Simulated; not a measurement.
# 1T-NiSe2 bilayer (AA) in a perpendicular field, part 3 of 4

What dipole does a perpendicular field induce in the 1T-NiSe2 bilayer (AA)? A positive field points along +c.

Plane-wave DFT, r2SCAN-D4, built-in PAW (the session's first sound run).

So far. Step 8 (Atoms held, field 0.3 V/Å): The dipole is 0.174 e·Å.

## (9) Response, atoms held

This step: plane-wave DFT, r2SCAN-D4, built-in PAW; response to a field along the normal, atoms held.

The dipoles give the slope, and the difference of two potentials shows where the field is screened.

Numbers from this step:

- equivalent conductor thickness p/(ε₀AE): 9.796 Å
- distance between the outer atoms: 7.499 Å

Dipole of the cell against applied field:

```
applied field (V/Å)  dipole of the cell (e·Å)
             -0.050                   -0.0290
              0.000                   -3.7e-6
              0.050                    0.0290
              0.100                    0.0579
              0.200                     0.116
              0.300                     0.174
```

Local field over the applied field, running mean. From the potentials at -0.05 and 0.05 V/Å; running mean over 2.5 Å. The local field over applied field by z:

```
z (Å)  local field over applied field
  4.5                           0.998
  5.0                           0.995
  5.5                           0.986
  6.0                           0.960
  6.5                           0.899
  7.0                           0.782
  7.5                           0.619
  8.0                           0.441
  8.5                           0.267
  9.0                           0.128
  9.5                          0.0464
 10.0                          0.0130
 10.5                         0.00282
 11.0                         0.00772
 11.5                          0.0145
 12.0                          0.0197
 12.5                          0.0256
 13.0                          0.0256
 13.5                          0.0197
 14.0                          0.0145
 14.5                         0.00771
 15.0                         0.00282
 15.5                          0.0131
 16.0                          0.0465
 16.5                           0.128
 17.0                           0.268
 17.5                           0.441
 18.0                           0.619
 18.5                           0.782
 19.0                           0.900
 19.5                           0.960
 20.0                           0.986
 20.5                           0.995
 21.0                           0.998
```

Electrons, planar mean, per unit field. Table of induced electron density by z:

z (Å), induced electron density (e/Å³ per V/Å) and a bar from the least value:
```
      4.5    0.00001 ###############
      5.0    0.00002 ###############
      5.5    0.00006 ###############
      6.0    0.00019 ################
      6.5    0.00052 #################
      7.0    0.00130 #####################
      7.5    0.00266 ##########################
      8.0    0.00352 ##############################
      8.5    0.00170 ######################
      9.0    0.00070 ##################
      9.5    0.00056 #################
     10.0   -0.00023 ##############
     10.5   -0.00013 ##############
     11.0    0.00006 ###############
     11.5   -0.00030 ##############
     12.0   -0.00005 ###############
     12.5    0.00003 ###############
     13.0   -0.00003 ###############
     13.5    0.00005 ###############
     14.0    0.00030 ################
     14.5   -0.00006 ###############
     15.0    0.00013 ################
     15.5    0.00023 ################
     16.0   -0.00057 #############
     16.5   -0.00070 ############
     17.0   -0.00171 ########
     17.5   -0.00352 
     18.0   -0.00266 ####
     18.5   -0.00130 #########
     19.0   -0.00052 #############
     19.5   -0.00019 ##############
     20.0   -0.00006 ###############
     20.5   -0.00002 ###############
     21.0   -0.00001 ###############
```

By hand: between -0.05 and 0.05 V/Å the dipole changes by 0.05792 e·Å, a slope of 0.5792 e·Å²/V. A perfect conductor of thickness t has p = ε₀AEt, so t = 180.95 × 0.5792 / 10.699 = 9.80 Å (e/ε₀ = 180.95 V·Å, A in Å²).

The induced dipole is that of a conductor 9.80 Å thick.

## (10) Field on, atoms free, field 0.1 V/Å

This step: plane-wave DFT, r2SCAN-D4, built-in PAW.

Now the atoms may follow the field. A weak field makes forces of meV/Å to tens of meV/Å, so the force tolerance is set well below the usual one.

Contents of input.yaml:

```yaml
crystal:
  lattice:
    - [3.5148350904, 0.0, 0.0]
    - [-1.7574175452, 3.0439364784, 0.0]
    - [0.0, 0.0, 25.4989498154]
  atoms:
    - { symbol: Se, position: [0.6666666667, 0.3333333333, 0.3529557125] }
    - { symbol: Ni, position: [0.0, 0.0, 0.4021234699] }
    - { symbol: Se, position: [0.3333333333, 0.6666666667, 0.4499211528] }
    - { symbol: Se, position: [0.6666666667, 0.3333333333, 0.5500788472] }
    - { symbol: Ni, position: [0.0, 0.0, 0.5978765301] }
    - { symbol: Se, position: [0.3333333333, 0.6666666667, 0.6470442875] }
kpoints:
  mp_grid: { grid: [12, 12, 1] }
hamiltonian:
  xc: r2scan
  dispersion: d4
scf:
  occupations: { method: fermi_dirac, width: 0.05 }
  convergence: { dr2_threshold: 1.0e-10 }
efield:
  axis: 3
  dipole_correction: true
  ramp_position: 0.9569
  ramp_width: 0.0863
  amplitude: 0.1
relax:
  f_tol: 0.001
  max_steps: 60
output:
  write_potential: true
  write_density: true
  volumetric_format: npy
```

On the command line:

```console
$ dft run input.yaml --threads 4 --pin off --max-ram 12288MiB --backend cpu --events-out ev --progress --plain --runs-dir out
```

Numbers of over 12 decimals in the logs are rounded to 6 here.

The log of the run:

```text
[...]
Crystal: 6 atoms, lattice volume = 272.812 Å³
Basis set: ecut = 500 eV, 6933 PW (Γ), exchange–correlation on 108×108×768 points (64 copies of the dense FFT grid, shifted against one another)
Bands: 60, of which v1, the nominal top of the filled ones, is band 50 counted from 1 (49 counted from 0)
Symmetry: 6 space group operations
k-points: 19 of 144 (time reversal used)
[...]
SCF iter   1: F=—  HF=-33605.526514 eV  |F-HF|=—  |Δ(HF+E_count)|=         —  Δρ=8.28e-3  dr2=2.01e0  dr2_τ=8.05e-2  ethr=1.77e-3  p=-0.000 e·Å  D=-2.95e-7 V/Å  ΔV_dip=0.00 eV  dr2_dipole=9.26e-1  V_vac-E_F(+/−)=6.39/4.13 eV  ⟨swp⟩=9.0  Hψ=4888  notcnv=0  defer=11
[...]
SCF iter  13: F=-33605.629595 eV  HF=-33605.629595 eV  |F-HF|=5.97e-10  |Δ(HF+E_count)|=  7.28e-12  Δρ=4.95e-8  dr2=9.56e-12  dr2_τ=3.82e-13  ethr=1.00e-12  p=0.058 e·Å  D=3.84e-2 V/Å  ΔV_dip=-0.98 eV  dr2_dipole=5.74e-13  V_vac-E_F(+/−)=5.78/4.50 eV  ⟨swp⟩=7.0  Hψ=5856  notcnv=0
SCF 1 converged in 13 iterations: F = -33605.629595 eV  dr2 = 9.56e-12
[...]
relax step   1: F+E_penalty+E_count = -33605.62959536 eV  Δ(F+E_penalty+E_count) = +0.000e0 eV  max|allowed force component| = 4.967e-3 eV/Å  Δτ_max = 0.0000 Å  (13 SCF iters, accepted)
[...]
SCF iter   8: F=-33605.629598 eV  HF=-33605.629598 eV  |F-HF|=4.22e-10  |Δ(HF+E_count)|=  4.80e-10  Δρ=1.56e-7  dr2=7.45e-11  dr2_τ=6.85e-13  ethr=1.00e-12  p=0.058 e·Å  D=3.84e-2 V/Å  ΔV_dip=-0.98 eV  dr2_dipole=1.22e-11  V_vac-E_F(+/−)=5.78/4.50 eV  ⟨swp⟩=6.1  Hψ=6573  notcnv=0
SCF 2 converged in 8 iterations: F = -33605.629598 eV  dr2 = 7.45e-11
relax step   2: F+E_penalty+E_count = -33605.62959825 eV  Δ(F+E_penalty+E_count) = -2.888e-6 eV  max|allowed force component| = 9.763e-4 eV/Å  Δτ_max = 0.0010 Å  (8 SCF iters, accepted)
[...]
the band table was solved once a step of the walk had ended and its energy, with any forces and stress, was formed, with the checks that follow a solve (6067 applications of the Hamiltonian). They found nothing against the state; the energy, forces and stress were not computed again (output.eigenvalues in the input reference)
[...]
SCF iter   6: F=-33605.629598 eV  HF=-33605.629598 eV  |F-HF|=6.55e-11  |Δ(HF+E_count)|=  2.18e-11  Δρ=1.62e-8  dr2=4.18e-12  dr2_τ=2.75e-14  ethr=1.00e-12  p=0.058 e·Å  D=3.84e-2 V/Å  ΔV_dip=-0.98 eV  dr2_dipole=5.41e-13  V_vac-E_F(+/−)=5.78/4.50 eV  ⟨swp⟩=6.5  Hψ=5760  notcnv=0
SCF 3 converged in 6 iterations: F = -33605.629598 eV  dr2 = 4.18e-12
[...]
SCF converged after 6 iterations
[...]
Free energy (F): -33605.629598 eV
[...]
Internal energy: -33605.611535 eV  (E = F + TS)
E sigma→0 (E₀):  -33605.620567 eV
Entropy (-TS):   -0.018063 eV (-3.011 meV/atom)
Fermi energy:    1.510067 eV
Dipole field:    D = 0.038441 V/Å  (p = 0.057956 e·Å, saw-weighted, corrected)
Work function:   not extracted (applied field tilts the vacuum); planar V_es + V_field profile in the machine report
[...]
--- Forces (eV/Å), atoms counted from 1 ---
  atom   1  Se     0.00000000     0.00000000     0.00049120
  atom   2  Ni     0.00000000    -0.00000000    -0.00079147
  atom   3  Se    -0.00000000     0.00000000     0.00089724
  atom   4  Se    -0.00000000    -0.00000000    -0.00009484
  atom   5  Ni     0.00000000     0.00000000    -0.00097994
  atom   6  Se     0.00000000     0.00000000     0.00047937
  max |Σ_I F_I| component: 1.56e-6 eV/Å
--- Band table (eV; the first three rows and the last of 19) ---
  k-point 0: bands = [... 46 lower, 1.1550, 1.3868, 1.3868, 1.9541, 2.9049, 2.9049, 3.1655, 3.1655, ... 6 higher]
  k-point 1: bands = [... 46 lower, 0.9646, 1.0130, 1.2723, 2.0536, 2.5653, 2.8059, 2.8531, 3.1515, ... 6 higher]
  k-point 2: bands = [... 46 lower, 0.6311, 0.6460, 0.9331, 1.3824, 2.0209, 2.5582, 2.7513, 3.1319, ... 6 higher]
  k-point 18: bands = [... 46 lower, -0.6210, -0.6208, -0.4047, -0.4001, 1.6032, 1.6071, 2.6392, 2.6436, ... 6 higher]
--- Relaxed structure (2 steps of the walk, 2 accepted, 0 SCFs on fresh bases) ---
  F+E_penalty+E_count = -33605.62959825 eV   max|allowed force component| = 9.763e-4 eV/Å
  atoms:
    - { symbol: Se, position: [0.666667, 0.333333, 0.352918] }
    - { symbol: Ni, position: [0, 0, 0.402098] }
    - { symbol: Se, position: [0.333333, 0.666667, 0.449914] }
    - { symbol: Se, position: [0.666667, 0.333333, 0.550117] }
    - { symbol: Ni, position: [0, 0, 0.597897] }
    - { symbol: Se, position: [0.333333, 0.666667, 0.647056] }
```

Elapsed: 67 s, on 4 threads of Arm Neoverse V1, shared host; peak memory 1.3 GiB; 4.4 min of CPU time.

Hardly anything moved in the relaxation; the energy changed by under 0.2 meV an atom.

Numbers from this step:

| Property | Result |
| --- | --- |
| energy at zero smearing | -33605.6206 eV |
| dipole along the normal | 0.05796 e·Å |

The relaxation took 2 steps and lowered the energy by 2.9e-6 eV; the largest force on the free atoms ends at 9.8e-4 eV/Å.

The dipole is 0.0580 e·Å.

## (11) Field on, atoms free, field -0.1 V/Å

The opposite sign, again from the field-free geometry; the difference of the two cancels what relaxes without a field.

Edit input.yaml of step 10 so:

```diff
@@ -25,3 +25,3 @@
   ramp_width: 0.0863
-  amplitude: 0.1
+  amplitude: -0.1
 relax:
```

The log of the run:

```text
[...]
Crystal: 6 atoms, lattice volume = 272.812 Å³
Basis set: ecut = 500 eV, 6933 PW (Γ), exchange–correlation on 108×108×768 points (64 copies of the dense FFT grid, shifted against one another)
Bands: 60, of which v1, the nominal top of the filled ones, is band 50 counted from 1 (49 counted from 0)
Symmetry: 6 space group operations
k-points: 19 of 144 (time reversal used)
[...]
F+E_penalty+E_count = -33605.62959825 eV   max|allowed force component| = 9.763e-4 eV/Å
  atoms:
    - { symbol: Se, position: [0.666667, 0.333333, 0.352944] }
    - { symbol: Ni, position: [0, 0, 0.402103] }
    - { symbol: Se, position: [0.333333, 0.666667, 0.449883] }
    - { symbol: Se, position: [0.666667, 0.333333, 0.550086] }
    - { symbol: Ni, position: [0, 0.0, 0.597902] }
    - { symbol: Se, position: [0.333333, 0.666667, 0.647082] }
[key lines of the parts left out:]
SCF converged after 6 iterations
Free energy (F): -33605.629598 eV
Fermi energy:    1.510224 eV
Dipole field:    D = -0.038441 V/Å  (p = -0.057956 e·Å, saw-weighted, corrected)
```

It took 66 s on 4 threads; peak memory 1.4 GiB.

No atom moved by 0.005 Å in the relaxation.

Numbers from this step:

```yaml
dipole_along_the_normal: -0.05796 e·Å
```

The relaxation took 2 steps and lowered the energy by 2.9e-6 eV; the largest force on the free atoms ends at 9.8e-4 eV/Å.

The dipole is -0.0580 e·Å.

## (12) Response, atoms relaxed

This step: plane-wave DFT, r2SCAN-D4, built-in PAW; response to a field along the normal, atoms relaxed.

The same analysis on the two relaxed runs holds the ionic part too; their mesh is coarser, so small differences from the held value can come from that.

Numbers from this step:

```yaml
equivalent_conductor_thickness_p_eps_0ae: 9.802 Å
distance_between_the_outer_atoms: 7.500 Å
```

Table of dipole of the cell by applied field:

```
applied field (V/Å)  dipole of the cell (e·Å)
            -0.1000                   -0.0580
             0.1000                    0.0580
```

Local field over the applied field, running mean. From the potentials at -0.1 and 0.1 V/Å; running mean over 2.5 Å. Local field over applied field against z:

| z (Å) | local field over applied field |
| --- | --- |
| 5 | 0.995 |
| 6 | 0.959 |
| 7 | 0.768 |
| 8 | 0.443 |
| 9 | 0.144 |
| 10 | 0.0203 |
| 11 | -0.0198 |
| 12 | 0.0111 |
| 13 | 0.0194 |
| 14 | 0.00173 |
| 15 | -9.3e-4 |
| 16 | 0.0824 |
| 17 | 0.280 |
| 18 | 0.617 |
| 19 | 0.895 |
| 20 | 0.985 |
| 21 | 0.998 |

Electrons, planar mean, per unit field. The induced electron density by z:

| z (Å) | induced electron density (e/Å³ per V/Å) |
| --- | --- |
| 4.5 | 6.9e-6 |
| 5.0 | 2.2e-5 |
| 5.5 | 6.5e-5 |
| 6.0 | 1.9e-4 |
| 6.5 | 5.3e-4 |
| 7.0 | 0.00136 |
| 7.5 | 0.00292 |
| 8.0 | 0.00447 |
| 8.5 | 0.00733 |
| 9.0 | 6.3e-4 |
| 9.5 | -0.00492 |
| 10.0 | 0.00161 |
| 10.5 | -0.00517 |
| 11.0 | -0.00843 |
| 11.5 | 0.00242 |
| 12.0 | 0.00610 |
| 12.5 | 8.3e-4 |
| 13.0 | -8.3e-4 |
| 13.5 | -0.00613 |
| 14.0 | -0.00231 |
| 14.5 | 0.00840 |
| 15.0 | 0.00518 |
| 15.5 | -0.00161 |
| 16.0 | 0.00494 |
| 16.5 | -7.1e-4 |
| 17.0 | -0.00731 |
| 17.5 | -0.00447 |
| 18.0 | -0.00292 |
| 18.5 | -0.00136 |
| 19.0 | -5.3e-4 |
| 19.5 | -1.9e-4 |
| 20.0 | -6.5e-5 |
| 20.5 | -2.2e-5 |
| 21.0 | -6.9e-6 |

The induced dipole is that of a conductor 9.80 Å thick.

## (13) Same geometry, cutoff 420 eV, functional LDA

This step: plane-wave DFT, LDA, built-in PAW.

The geometry is kept and the functional is LDA; other changes against the main runs: SCF threshold 1.0e-10 → 1.0e-09 eV, cutoff 500 → 420, k-mesh 18×18×1 → 6×6×1 and no dispersion term, which doesn't act on the electrons.

Edit input.yaml of step 11 so:

```diff
@@ -13,9 +13,8 @@
 kpoints:
-  mp_grid: { grid: [12, 12, 1] }
+  mp_grid: { grid: [6, 6, 1] }
 hamiltonian:
-  xc: r2scan
-  dispersion: d4
+  xc: lda
 scf:
   occupations: { method: fermi_dirac, width: 0.05 }
-  convergence: { dr2_threshold: 1.0e-10 }
+  convergence: { dr2_threshold: 1.0e-09 }
 efield:
@@ -25,6 +24,3 @@
   ramp_width: 0.0863
-  amplitude: -0.1
-relax:
-  f_tol: 0.001
-  max_steps: 60
+  amplitude: 0.1
 output:
```

The log of the run:

```text
[...]
Crystal: 6 atoms, lattice volume = 272.812 Å³
Basis set: ecut = 420 eV, 5311 PW (Γ)
Bands: 60, of which v1, the nominal top of the filled ones, is band 50 counted from 1 (49 counted from 0)
Symmetry: 6 space group operations
k-points: 7 of 36 (time reversal used)
[...]
SCF iter   1: F=—  HF=-33083.564059 eV  |F-HF|=—  |Δ(HF+E_count)|=         —  Δρ=7.36e-2  dr2=1.74e1  ethr=3.10e-3  p=0.058 e·Å  D=3.86e-2 V/Å  ΔV_dip=-0.98 eV  dr2_dipole=5.56e-4  V_vac-E_F(+/−)=7.24/5.96 eV  ⟨swp⟩=9.4  Hψ=1812  notcnv=0  defer=1
[...]
SCF iter  12: F=-33081.340373 eV  HF=-33081.340373 eV  |F-HF|=2.11e-10  |Δ(HF+E_count)|=   1.15e-9  Δρ=5.12e-7  dr2=4.59e-10  ethr=1.00e-12  p=0.059 e·Å  D=3.89e-2 V/Å  ΔV_dip=-0.99 eV  dr2_dipole=1.52e-11  V_vac-E_F(+/−)=5.83/4.56 eV  ⟨swp⟩=12.7  Hψ=2077  notcnv=0
SCF 1 converged in 12 iterations: F = -33081.340373 eV  dr2 = 4.59e-10
[...]
SCF converged after 12 iterations
Free energy (F): -33081.340373 eV
[...]
Internal energy: -33081.317206 eV  (E = F + TS)
E sigma→0 (E₀):  -33081.328789 eV
Entropy (-TS):   -0.023167 eV (-3.861 meV/atom)
Fermi energy:    1.415419 eV
Dipole field:    D = 0.038860 V/Å  (p = 0.058588 e·Å, saw-weighted, corrected)
Work function:   not extracted (applied field tilts the vacuum); planar V_es + V_field profile in the machine report
[...]
--- Band table (eV; the first three rows and the last of 7) ---
  k-point 0: bands = [... 46 lower, 1.1841, 1.4110, 1.4110, 1.8381, 2.8070, 2.8070, 3.0604, 3.0604, ... 6 higher]
  k-point 1: bands = [... 46 lower, 0.6488, 0.7342, 1.0108, 1.2863, 1.8573, 2.4427, 2.6251, 3.0033, ... 6 higher]
  k-point 2: bands = [... 46 lower, -0.1712, -0.1596, 0.0458, 0.6108, 1.6737, 2.4482, 2.4770, 2.9976, ... 6 higher]
  k-point 6: bands = [... 46 lower, -0.3503, -0.3501, -0.1505, -0.1469, 1.4246, 1.4271, 2.4844, 2.4869, ... 6 higher]
```

Run time: 5 s. Hardware: 4 threads; peak memory 0.64 GiB.

This step gave:

```yaml
energy_at_zero_smearing: -33081.3288 eV
dipole_along_the_normal: 0.05859 e·Å
```

The dipole is 0.0586 e·Å.

## (14) Same geometry, cutoff 420 eV, functional LDA (run 2)

The same run in the opposite field.

Edit input.yaml of step 13 so:

```diff
@@ -24,3 +24,3 @@
   ramp_width: 0.0863
-  amplitude: 0.1
+  amplitude: -0.1
 output:
```

The log of the run:

```text
[...]
Crystal: 6 atoms, lattice volume = 272.812 Å³
Basis set: ecut = 420 eV, 5311 PW (Γ)
Bands: 60, of which v1, the nominal top of the filled ones, is band 50 counted from 1 (49 counted from 0)
Symmetry: 6 space group operations
k-points: 7 of 36 (time reversal used)
[...]
k-point 0: bands = [... 46 lower, 1.1843, 1.4111, 1.4111, 1.8383, 2.8072, 2.8072, 3.0606, 3.0606, ... 6 higher]
  k-point 1: bands = [... 46 lower, 0.6490, 0.7344, 1.0110, 1.2864, 1.8575, 2.4428, 2.6252, 3.0035, ... 6 higher]
  k-point 2: bands = [... 46 lower, -0.1711, -0.1595, 0.0460, 0.6109, 1.6738, 2.4483, 2.4771, 2.9978, ... 6 higher]
  k-point 6: bands = [... 46 lower, -0.3501, -0.3499, -0.1503, -0.1468, 1.4248, 1.4273, 2.4846, 2.4870, ... 6 higher]
[key lines of the parts left out:]
SCF converged after 12 iterations
Free energy (F): -33081.340373 eV
Fermi energy:    1.415575 eV
Dipole field:    D = -0.038859 V/Å  (p = -0.058587 e·Å, saw-weighted, corrected)
```

Elapsed: 4.9 s, on 4 threads; peak memory 0.64 GiB.

The dipole is -0.0586 e·Å.

## (15) Response at this level

This step: plane-wave DFT, LDA, built-in PAW; response to a field along the normal, atoms held.

The two signs of the field give the slope at this level.

Numbers from this step:

* equivalent conductor thickness p/(ε₀AE): 9.909 Å
* distance between the outer atoms: 7.499 Å

The induced dipole is that of a conductor 9.91 Å thick.

## (16) Same geometry, cutoff 420 eV, functional PBE

This step: plane-wave DFT, PBE, built-in PAW.

The geometry is kept and the functional is PBE; other changes against the main runs: SCF threshold 1.0e-10 → 1.0e-09 eV, cutoff 500 → 420, k-mesh 18×18×1 → 6×6×1 and no dispersion term, which doesn't act on the electrons.

Edit input.yaml of step 14 so:

```diff
@@ -15,3 +15,3 @@
 hamiltonian:
-  xc: lda
+  xc: pbe
 scf:
@@ -24,3 +24,3 @@
   ramp_width: 0.0863
-  amplitude: -0.1
+  amplitude: 0.1
 output:
```

The log of the run:

```text
[...]
Crystal: 6 atoms, lattice volume = 272.812 Å³
Basis set: ecut = 420 eV, 5311 PW (Γ)
Bands: 60, of which v1, the nominal top of the filled ones, is band 50 counted from 1 (49 counted from 0)
Symmetry: 6 space group operations
k-points: 7 of 36 (time reversal used)
[...]
k-point 0: bands = [... 46 lower, 1.4564, 1.6823, 1.6823, 2.1431, 3.0915, 3.0915, 3.3447, 3.3447, ... 6 higher]
  k-point 1: bands = [... 46 lower, 0.9275, 0.9959, 1.2719, 1.5860, 2.1678, 2.7380, 2.9177, 3.2938, ... 6 higher]
  k-point 2: bands = [... 46 lower, 0.0795, 0.0985, 0.2980, 0.8921, 1.9812, 2.7526, 2.7718, 3.2891, ... 6 higher]
  k-point 6: bands = [... 46 lower, -0.1157, -0.1155, 0.0819, 0.0857, 1.7453, 1.7479, 2.7875, 2.7901, ... 6 higher]
[key lines of the parts left out:]
SCF converged after 12 iterations
Free energy (F): -33557.250626 eV
Fermi energy:    1.720814 eV
Dipole field:    D = 0.038817 V/Å  (p = 0.058522 e·Å, saw-weighted, corrected)
```

Wall time 4.9 s (4 threads); peak memory 0.65 GiB; 18 s of CPU time.

The dipole is 0.0585 e·Å.

## (17) Same geometry, cutoff 420 eV, functional PBE (run 2)

The same run in the opposite field.

Edit input.yaml of step 16 so:

```diff
@@ -24,3 +24,3 @@
   ramp_width: 0.0863
-  amplitude: 0.1
+  amplitude: -0.1
 output:
```

The log of the run:

```text
[...]
Crystal: 6 atoms, lattice volume = 272.812 Å³
Basis set: ecut = 420 eV, 5311 PW (Γ)
Bands: 60, of which v1, the nominal top of the filled ones, is band 50 counted from 1 (49 counted from 0)
Symmetry: 6 space group operations
k-points: 7 of 36 (time reversal used)
[...]
k-point 0: bands = [... 46 lower, 1.4566, 1.6825, 1.6825, 2.1432, 3.0916, 3.0916, 3.3448, 3.3448, ... 6 higher]
  k-point 1: bands = [... 46 lower, 0.9276, 0.9960, 1.2721, 1.5862, 2.1679, 2.7382, 2.9179, 3.2940, ... 6 higher]
  k-point 2: bands = [... 46 lower, 0.0797, 0.0986, 0.2981, 0.8922, 1.9814, 2.7528, 2.7720, 3.2893, ... 6 higher]
  k-point 6: bands = [... 46 lower, -0.1155, -0.1154, 0.0820, 0.0858, 1.7455, 1.7481, 2.7877, 2.7903, ... 6 higher]
[key lines of the parts left out:]
SCF converged after 11 iterations
Free energy (F): -33557.250626 eV
Fermi energy:    1.720966 eV
Dipole field:    D = -0.038816 V/Å  (p = -0.058522 e·Å, saw-weighted, corrected)
```

The job ended after 4.9 s (4 threads; peak memory 0.66 GiB; 18 s of CPU time).

The dipole is -0.0585 e·Å.

## (18) Response at this level

This step: plane-wave DFT, PBE, built-in PAW; response to a field along the normal, atoms held.

The induced dipole is that of a conductor 9.90 Å thick.

(Part 3 of 4 ends here.)

[Logs are printed without paths, hosts, clocks, repeated set-up lines and the standing remarks that a program may print on its own settings, such as how far it seeks lower states.]

[Hosts, paths, dates, database ids (printed as entryN), source tags and the programs' standing remarks are cut or masked in the printed files.]

[Maps of the electrostatic potential energy from the program leave out the sawtooth potential of an applied field or a dipole correction, so their vacuum need not be flat; planar profiles and work functions include it.]
